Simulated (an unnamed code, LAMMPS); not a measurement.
# Charge trapping in glassy 72SiO2-17Al2O3-6BaO-6ZnO (mol %) (116 atoms), part 2 of 4

Aim: add and remove one electron in glassy 72SiO2-17Al2O3-6BaO-6ZnO (mol %) (116 atoms), with atoms held and relaxed, and read trapping energy and localisation.

unnamed code; Kohn-Sham DFT, LDA, PAW (set soft_2), plane waves.

The cell: 26 Si, 12 Al, 2 Ba, 2 Zn and 74 O. The quench rate of 50 K/ps is orders of magnitude faster than experiment. The starting topology of bonds comes from the classical model. The Brillouin zone is sampled at Γ only, in a cell whose shortest periodic width is 12 Å. No spin–orbit coupling is included.

So far. Step 2 (Single point at the start): The r.m.s. force at the start is 1.3 eV/Å. Step 3 (Relaxation): The relaxation converged after 15 steps, 8.65 eV below its start, with a largest force component of 0.046 eV/Å.

### 4. Single point at the relaxed geometry

The electronic structure is read at the final geometry, in a run of its own.

File input.yaml:

```yaml
crystal:
  lattice:
    - [12.2021, 0.0, 0.0]
    - [0.0, 12.2021, 0.0]
    - [0.0, 0.0, 12.2021]
  atoms:
    - { symbol: Si, position: [0.53506, 0.87634, 0.63591] }
    - { symbol: Si, position: [0.75082, 0.83668, 0.75002] }
    - { symbol: Si, position: [0.89267, 0.08039, 0.21641] }
    - { symbol: Si, position: [0.40967, 0.2358, 0.06429] }
    - { symbol: Si, position: [0.89213, 0.73589, 0.30014] }
    - { symbol: Si, position: [0.36058, 0.69919, 0.58407] }
    [... 104 atom lines left out ...]
    - { symbol: O, position: [0.11684, 0.66102, 0.05263] }
    - { symbol: O, position: [0.08321, 0.46424, 0.96991] }
    - { symbol: O, position: [0.87229, 0.97449, 0.13529] }
    - { symbol: O, position: [0.4318, 0.10774, 0.09694] }
    - { symbol: O, position: [0.56244, 0.73228, 0.95525] }
    - { symbol: O, position: [0.2213, 0.3479, 0.53761] }
kpoints:
  mp_grid: { grid: [1, 1, 1] }
hamiltonian:
  xc: lda
scf:
  occupations: { method: fixed }
output:
  forces: true
  stress: true
  populations: true
  dos:
    method: { smearing: { sigma: 0.08 } }
    de: 0.1
    projected: { site_lists: { Al: [Al], Ba: [Ba], O: [O], Si: [Si], Zn: [Zn] } }
  eigenvalues: true
  write_density: true
  write_potential: true
  volumetric_format: npy
  elf: true
```

The run is started by

```console
$ dft run input.yaml --threads 4 --pin off --max-ram 8192MiB --backend cpu --events-out ev --progress --plain --runs-dir out
```

Numbers of over 12 decimals in the logs are rounded to 6 here.

The log of the run:

```text
[...]
Crystal: 116 atoms, lattice volume = 1816.786 Å³
Basis set: ecut = 420 eV, 35513 PW (Γ)
Bands: 430, of which v1, the nominal top of the filled ones, is band 314 counted from 1 (313 counted from 0)
Symmetry: 1 space group operations
[...]
k-points: 1
[...]
SCF iter   1: F=—  HF=-81255.452635 eV  |F-HF|=—  |Δ(HF+E_count)|=         —  Δρ=1.25e-2  dr2=2.66e0  ethr=1.77e-3  ⟨swp⟩=4.0  Hψ=1699  notcnv=0  defer=114
[...]
SCF iter  10: F=-81254.681367 eV  HF=-81254.681367 eV  |F-HF|=4.48e-9  |Δ(HF+E_count)|=   1.62e-8  Δρ=9.19e-7  dr2=1.38e-8  ethr=1.59e-11  ⟨swp⟩=25.0  Hψ=4446  notcnv=0
SCF 1 converged in 10 iterations: F = -81254.681367 eV  dr2 = 1.38e-8
[...]
SCF converged after 10 iterations
Free energy (F): -81254.681367 eV
[...]
Internal energy: -81254.681367 eV  (E = F + TS)
E sigma→0 (E₀):  -81254.681367 eV
Fermi energy:    1.684605 eV
[...]
--- Forces (eV/Å), atoms counted from 1 ---
  atom   1  Si     0.00720306    -0.01968704     0.00619226
  atom   2  Si    -0.01733077     0.00084280     0.00559230
  atom   3  Si     0.00831362    -0.00884738     0.02020486
  atom   4  Si     0.01673755     0.02519749     0.02498618
  atom   5  Si     0.00604740    -0.00747184     0.01913216
  atom   6  Si    -0.00470129    -0.00103013    -0.00453632
  atom   7  Si     0.00433792     0.00791911     0.00666420
  atom   8  Si    -0.00872540    -0.00346045    -0.00287401
  atom   9  Si    -0.00573777     0.01200225     0.01290282
  atom  10  Si    -0.00385416     0.01348036    -0.00094978
  atom  11  Si    -0.00462974    -0.04177845     0.02260065
  atom  12  Si    -0.00860956     0.00923318     0.00556663
  atom  13  Si    -0.00432051    -0.02146522     0.00551823
  atom  14  Si    -0.00945726    -0.00733165    -0.00994371
[...]
atom 115  O      0.00398440    -0.00024122    -0.00313247
  atom 116  O      0.00086622    -0.00389961     0.00612013
  max |Σ_I F_I| component: 4.00e-5 eV/Å
--- Stress (GPa, compression-positive) ---
       -2.985593       1.033107      -0.406018
        1.033107      -5.437590       0.610883
       -0.406018       0.610883      -5.178793
  P = ⅓ Tr σ = -4.5340 GPa (-45.340 kbar)
--- Band table (eV) ---
[...]
--- Löwdin populations: 116 sites ---
  site symbol       q [e]
     0     Si      2.2432
     1     Si      2.2957
     2     Si      2.2962
[...]
115      O      6.7598
  spilling = 0.012456 (of n_electrons = 628.000000)
```

Run time: 35 s. Hardware: 4 threads of Intel Xeon Platinum 8259CL at 2.50GHz (Skylake/Cascade Lake), shared host; peak memory 2.5 GiB; 2.1 min of CPU time.

Numbers from this run:

* free energy: -81254.6814 eV
* free energy per atom: -700.4714 eV/atom
* SCF cycles: 10
* pressure: -4.534 GPa
* r.m.s. force component: 0.01064 eV/Å
* longest force: 0.051 eV/Å
* Fermi energy: 1.685 eV
* gap (highest filled to lowest empty level): 3.645 eV
* spilling of the projection: 0.01246

Löwdin charges by element (they lack the spilled electrons, 0.067 e an atom on average):

```
element  coordination  atoms  mean charge (e)  spread   least    most
     Al           all     12             1.34  0.0434    1.28    1.43
     Ba           all      2             1.90  0.0191    1.88    1.92
      O           all     74           -0.807  0.0545  -0.983  -0.741
     Si           all     26             1.72   0.024    1.67    1.76
     Zn           all      2             1.51  0.0212    1.49    1.53
```

Density of states as counts of states in windows of 1 eV (from the Fermi level), total and the larger projections:

```
from (eV)  to (eV)  total   O p  Si p  Zn d
      -10       -9   10.0   6.6   0.4   0.0
       -9       -8   13.3   8.9   0.8   0.0
       -8       -7   19.9  14.0   1.8   0.1
       -7       -6   32.3  23.5   4.3   1.3
       -6       -5   52.1  34.0   5.5   8.7
       -5       -4   51.3  36.0   3.8   6.3
       -4       -3   62.8  53.4   3.1   1.1
       -3       -2   84.1  75.6   2.4   1.2
       -2       -1   89.2  83.6   1.5   0.6
       -1        0   47.6  45.3   0.4   0.4
        0        1    1.3   1.3   0.0   0.0
        1        3    0.0   0.0   0.0   0.0
        3        4    2.0   0.1   0.0   0.0
        4        5    4.7   0.5   0.3   0.0
```

The curve was stored every 0.10 eV, coarse against its broadening of 0.08 eV, so these counts are rough.

With fixed occupations the program's Fermi level is the highest filled level; weight inside the gap is the broadening of levels at its edges.

Between -26 and -10 eV lie 162 more states.

The levels nearest the highest filled one (over half full), pooled over k-points and spins:

```
level less the highest filled one (eV)  occupation
                                -0.350           2
                                -0.292           2
                                -0.277           2
                                -0.176           2
                                -0.104           2
                                     0           2
                                  3.64           0
                                  4.46           0
                                  4.62           0
                                  5.01           0
                                  5.09           0
                                  5.25           0
```

Valence density in the bc plane at fractional x = 0.494, with atoms of Si and Al and Zn and O within 0.2 Å of it. It is the smooth field of the valence electrons, not physical close to the nuclei.

Ten steps, logarithmic in the rise over the least value, from '0' (0 e/Å³) to '9' (23 e/Å³), each cell a mean:
```
4200000001111111244321122211001466
5210000000001100111100012210002466
3211111000011110000000000000001234
1112222100011110000000000000000012
2112221000001000000000000000000122
4311100000000000000000000000001245
5310000000000000000000000000012466
3100000000000000000000000112222344
1000000000000000000000000123321111
0000000000000000000000000122221110
0000000000000000000011110001112321
0000000000000000000123320000013432
0000000000000000000123320000012221
0000000000000000011111110000000000
0000000000000012332110000000000000
0000000000011124665210000000000000
0000000001245434665210000000000000
0000000001389732332100000000000000
0000000001267521000000000000000000
0000000000112100000000011000011100
0112210001111000000001111000011100
0123321123442100011111121100001100
1112211125664211245421111100000111
2100000123553212366531112110001233
```
Columns run along b (12.2 Å), rows up along c (12.2 Å). Atoms in or near the plane, at fractional coordinates: Si at (0.05, 0.83), Al at (0.97, 0.09), Zn at (0.36, 0.26), O at (0.49, 0.33), O at (0.97, 0.94).

Electrostatic potential energy in the bc plane at fractional x = 0.494, with atoms of Si and Al and Zn and O within 0.2 Å of it. With pseudopotentials it is smooth inside the atoms' cores, unlike the true potential.

Values in eV, 13 rows by 16 columns, each cell a mean:
```
-10   5   6   6   6   4  -1   2  -3   4   1   4   7   6  -1 -34
-26 -19   3   7   8   7   7   7   8   9   9   9   9   7   5 -10
-31 -24   2   7   7   8   9   9   9   9   9   9   9   8   7  -7
-12   4   7   8   8   9   9   9   9   9   9   9   8   2  -2 -31
  7   9   9   9   9   9   9   9   9   9   8   8   2 -21 -29  -3
  9   9   9   9   9   9   9   9   9   9   8   7   6  -3  -8   3
  9   9   9   9   9   8   8   8   8   6   2   8   9   8   1   3
  8   9   9   8   8   7   8   7   4   3   6   9   9   9   8   7
  8   9   9   8   5  -4  -1 -22 -26   2   6   9   9   9   8   8
  8   8   8   7  -3 -33 -27  -3   0   8   8   8   8   8   8   7
  0   7   8   7   3  -9  -6   6   8   7   6   6   6   7   4  -3
-12   0   4   1  -4  -5   6   7   6  -2 -20  -7   5   6  -6 -10
 -5   5   5   1 -15 -22   1   0 -26 -16 -34 -17   5   5  -1 -11
```
Columns run along b (12.2 Å; values clipped at the 3rd and 97th percentile), rows up along c (12.2 Å). Atoms in or near the plane, at fractional coordinates: Si at (0.05, 0.83), Al at (0.97, 0.09), Zn at (0.36, 0.26), O at (0.49, 0.33), O at (0.97, 0.94).

Between filled and empty levels lie 3.64 eV (at Γ alone); a local or semilocal functional tends to put such gaps too low. In a disordered cell it changes from sample to sample, and tail or defect levels can set it. Mean Löwdin charges: Al +1.34, Ba +1.90, O -0.81, Si +1.72, Zn +1.51 e (they miss 1.2 % of the electrons, so they add up to more than the cell's charge).

### 5. An extra electron, atoms held

The electron count changes by one with the atoms held: a vertical process, on a uniform background, with spin and a narrow Fermi–Dirac smearing. Its energy against the neutral cell hangs on the program's zero of potential.

File input.yaml:

```yaml
crystal:
  lattice:
    - [12.2021, 0.0, 0.0]
    - [0.0, 12.2021, 0.0]
    - [0.0, 0.0, 12.2021]
  atoms:
    [... the 116 atom lines of step 4 ...]
total_charge: -1
kpoints:
  mp_grid: { grid: [1, 1, 1] }
hamiltonian:
  xc: lda
scf:
  occupations: { method: fermi_dirac, width: 0.01 }
  lower_state_search: "off"
output:
  forces: true
  stress: true
  populations: intrinsic
  dos:
    method: { smearing: { sigma: 0.1 } }
    de: 0.1
    projected: { site_lists: { Al: [Al], Ba: [Ba], O: [O], Si: [Si], Zn: [Zn] } }
  eigenvalues: true
  write_density: true
  write_potential: true
  volumetric_format: npy
magnetization:
  spin_polarized: true
  initial_magnetization: 1
```

The log of the run:

```text
[...]
Crystal: 116 atoms, lattice volume = 1816.786 Å³
Basis set: ecut = 420 eV, 35513 PW (Γ)
Bands: 431, of which v1, the nominal top of the filled ones, is band 315 counted from 1 (314 counted from 0)
Symmetry: 1 space group operations
[...]
k-points: 1
[...]
Starting moments: Σ|m| = 1 μB on 116 of 116 sites
[...]
SCF iter   1: F=—  HF=-81315.013917 eV  |F-HF|=—  |Δ(HF+E_count)|=         —  Δρ=4.95e-2 (↑4.92e-2 ↓4.95e-2)  dr2=1.96e2  dr2_m=7.86e-2  M=1.000 μB ∫|m|=1.042 μB  β_m=1.00  ethr=3.10e-3  ⟨swp⟩=9.0  Hψ=4889  notcnv=0  defer=160
[...]
spin=Collinear: Resta preconditioning applied to the charge; magnetization (m = ρ↑ − ρ↓) channel mixes plain (no charge-response kernel on spin).
SCF iter   2: F=—  HF=-81267.441062 eV  |F-HF|=—  |Δ(HF+E_count)|=         —  Δρ=2.35e-2 (↑2.34e-2 ↓2.35e-2)  dr2=5.28e1  dr2_m=4.58e-3  M=1.000 μB ∫|m|=1.037 μB  β_m=0.30  ethr=3.10e-3  ⟨swp⟩=3.0  Hψ=1635  notcnv=0  defer=217
[...]
SCF iter   8: F=—  HF=-81249.321455 eV  |F-HF|=—  |Δ(HF+E_count)|=   4.38e-3  Δρ=4.20e-4 (↑4.08e-4 ↓4.20e-4)  dr2=5.14e-3  dr2_m=1.96e-3  M=0.800 μB ∫|m|=0.828 μB  β_m=0.30  ethr=2.09e-6  ⟨swp⟩=3.0  Hψ=1061  notcnv=0  defer=224
[...]
spin-set hold released at iteration 8 (site moments contracting): the magnetisation degrees of freedom join the quasi-Newton model from the next iteration; the mixer history was flushed
SCF iter   9: F=—  HF=-81249.323931 eV  |F-HF|=—  |Δ(HF+E_count)|=   2.48e-3  Δρ=3.09e-4 (↑3.09e-4 ↓3.07e-4)  dr2=3.17e-3  dr2_m=1.09e-3  M=0.795 μB ∫|m|=0.822 μB  β_m=0.65  ethr=8.17e-7  ⟨swp⟩=2.0  Hψ=640  notcnv=0  defer=224
SCF iter  10: F=—  HF=-81249.328744 eV  |F-HF|=—  |Δ(HF+E_count)|=   4.81e-3  Δρ=6.71e-5 (↑6.71e-5 ↓4.51e-5)  dr2=3.64e-4  dr2_m=6.43e-6  M=0.779 μB ∫|m|=0.803 μB  β_m=0.74  ethr=5.03e-7  ⟨swp⟩=3.0  Hψ=1282  notcnv=0  defer=224
[...]
SCF iter  15: F=—  HF=-81249.332818 eV  |F-HF|=—  |Δ(HF+E_count)|=   4.46e-7  Δρ=1.43e-6 (↑1.21e-6 ↓1.43e-6)  dr2=1.40e-7  dr2_m=4.05e-9  M=0.772 μB ∫|m|=0.796 μB  β_m=0.73  ethr=1.15e-10  ⟨swp⟩=2.5  Hψ=1147  notcnv=0  defer=224
SCF iter  16: F=-81249.332818 eV  HF=-81249.332818 eV  |F-HF|=3.72e-8  |Δ(HF+E_count)|=   1.27e-7  Δρ=6.99e-7 (↑6.99e-7 ↓6.93e-7)  dr2=4.15e-8  dr2_m=5.50e-10  M=0.772 μB ∫|m|=0.796 μB  ethr=1.59e-11  ⟨swp⟩=22.5  Hψ=8633  notcnv=0
SCF 1 converged in 16 iterations: F = -81249.332818 eV  dr2 = 4.15e-8
[...]
SCF converged after 16 iterations
Magnetization: 0.7721 μB (314.8861 up, 314.1139 down)
Absolute magnetization: 0.7967 μB (∫|ρ↑−ρ↓|, with the PAW one-centre terms)
[...]
Per-site moments (μB) at R_I (Å): [(0.000301037, 0.657294), (0.000288316, 0.656671), (0.00100782, 0.659313), (0.00210009, 0.668799), (0.000834075, 0.669572), [...]
Free energy (F): -81249.332818 eV
[...]
Internal energy: -81249.325724 eV  (E = F + TS)
E sigma→0 (E₀):  -81249.329271 eV
Entropy (-TS):   -0.007094 eV (-0.061 meV/atom)
Fermi energy:    5.384508 eV
[...]
Σ components = -81249.332818   (vs F -81249.332818, Δ=0.00e0)
--- Forces (eV/Å), atoms counted from 1 ---
  atom   1  Si     0.04302373     0.03642305     0.00424187
  atom   2  Si    -0.00346233    -0.02307451     0.09299884
  atom   3  Si    -0.09734017     0.01038604     0.03509146
  atom   4  Si    -0.03995451    -0.10663240     0.27996316
[...]
atom 116  O     -0.00922058    -0.03462976     0.05994472
  max |Σ_I F_I| component: 5.95e-5 eV/Å
--- Stress (GPa, compression-positive) ---
       -2.807656       0.977411      -0.390373
        0.977411      -5.200430       0.624214
       -0.390373       0.624214      -4.931068
  P = ⅓ Tr σ = -4.3131 GPa (-43.131 kbar)
--- Band table (eV) ---
[...]
--- intrinsic populations: 116 sites ---
  site symbol       q [e]    m [muB]
     0     Si      2.2697     0.0034
     1     Si      2.3185     0.0031
     2     Si      2.3246     0.0070
[...]
115      O      6.8582     0.0011
  spilling = 0.000000 (of n_electrons = 629.000000)
```

The job ended after 69 s (4 threads; peak memory 4.1 GiB).

An extra electron, atoms held: the energy stands 5.35 eV above that of the reference, with a moment of 0.77 μB.

The levels nearest the highest filled one (over half full), pooled over k-points and spins:

```
level less the highest filled one (eV)  occupation
                                 -3.82           1
                                 -3.76           1
                                 -3.76           1
                                     0       0.886
                                 0.041       0.114
                                 0.830           0
                                 0.874           0
                                  1.04           0
```

Spin density in the bc plane at fractional x = 0.494, with atoms of Si and Al and Zn and O within 0.2 Å of it.

Values in units of 1e-2 e/Å³, 13 rows by 16 columns, each cell a mean:
```
0.1 0.1 0.1 0.1 0.0 0.0 0.1 0.1 0.0 0.0 0.0 0.0 0.0 0.1 0.0 0.5
0.1 0.1 0.0 0.0 0.0 0.0 0.0 0.0 0.0 0.0 0.0 0.0 0.0 0.0 0.0 0.0
0.0 0.0 0.0 0.0 0.0 0.0 0.0 0.0 0.0 0.0 0.0 0.0 0.0 0.0 0.0 0.0
0.0 0.0 0.0 0.0 0.0 0.0 0.0 0.0 0.0 0.0 0.0 0.0 0.0 0.0 0.0 0.1
0.0 0.0 0.0 0.0 0.0 0.0 0.0 0.0 0.0 0.0 0.0 0.0 0.0 0.0 0.0 0.0
0.0 0.0 0.0 0.0 0.0 0.0 0.0 0.0 0.0 0.0 0.0 0.0 0.0 0.0 0.0 0.0
0.0 0.0 0.0 0.0 0.0 0.0 0.0 0.0 0.0 0.0 0.0 0.0 0.0 0.0 0.0 0.0
0.0 0.0 0.0 0.1 0.1 0.1 0.1 0.0 0.1 0.2 0.1 0.0 0.0 0.0 0.0 0.0
0.0 0.0 0.1 0.1 0.3 0.4 0.2 1.1 0.2 0.2 0.1 0.0 0.0 0.0 0.0 0.1
0.2 0.1 0.1 0.1 0.5 0.2 0.2 0.3 0.1 0.0 0.0 0.0 0.0 0.0 0.1 0.1
0.6 0.2 0.1 0.1 0.3 0.4 0.4 0.2 0.1 0.1 0.0 0.0 0.0 0.0 0.1 0.5
0.4 0.1 0.0 0.1 0.1 0.1 0.1 0.1 0.0 0.1 0.1 0.0 0.0 0.1 0.1 0.2
0.1 0.0 0.1 0.1 0.1 0.2 0.0 0.0 0.1 0.0 0.0 0.0 0.0 0.1 0.1 0.1
```
Columns run along b (12.2 Å), rows up along c (12.2 Å). Atoms in or near the plane, at fractional coordinates: Si at (0.05, 0.83), Al at (0.97, 0.09), Zn at (0.36, 0.26), O at (0.49, 0.33), O at (0.97, 0.94).

[end of part 2 of 4]

[Logs are printed without paths, hosts, clocks, repeated set-up lines and the standing remarks that a program may print on its own settings, such as how far it seeks lower states.]

[Hosts, paths, dates, database ids (printed as entryN), source tags and the programs' standing remarks are cut or masked in the printed files.]
